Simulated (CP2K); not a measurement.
The F K edge of fluoroform was computed by TDDFT (CP2K XAS_TDP, aug-cc-pVTZ, TDA) at these levels: PBEh(45%), PBEh(45%) + GW2X and PBEh(60%). The first three lines of F1 (bonded to C) with a strength over 0.0015, energy in eV and strength:

```
run           first          second           third
  1  690.57 (0.047)  692.59 (0.003)  693.16 (0.011)
  2  684.10 (0.033)  684.80 (0.004)  685.45 (0.008)
  3  688.68 (0.033)  689.38 (0.004)  690.03 (0.008)
```

**Question.** Which run is which?

Run 1: PBEh(60%) (60 % exact exchange). Run 2: PBEh(45%) (45 % exact exchange). Run 3: PBEh(45%) + GW2X (45 % exact exchange). Self-interaction lifts the core level, so the uncorrected lines rise with the share of exact exchange. The GW2X run keeps the spacings of its parent: 0.70 eV between the first two lines in run 3, 0.70 eV in run 2. Its shift is +4.58 eV, since the Kohn–Sham level at this share of exchange lies that far above the quasiparticle level.

Wall times of the underlying runs (CP2K, core-level spectrum, CHF3, 5 atoms, basis aug-cc-pVTZ), all on 2 threads of Arm Neoverse V2, shared host:

| level | runs | wall time |
| --- | --- | --- |
| PBEh(45%), all-electron | 2 | 19 to 21 s each |
| PBEh(60%), all-electron | 1 | 42 s |

[Banner, clock and machine lines of the logs are left out without a mark of their own.]

[Logs are printed without paths, hosts, clocks, repeated set-up lines and the standing remarks that a program may print on its own settings, such as how far it seeks lower states.]

[Hosts, paths, dates, database ids (printed as entryN), source tags and the programs' standing remarks are cut or masked in the printed files.]
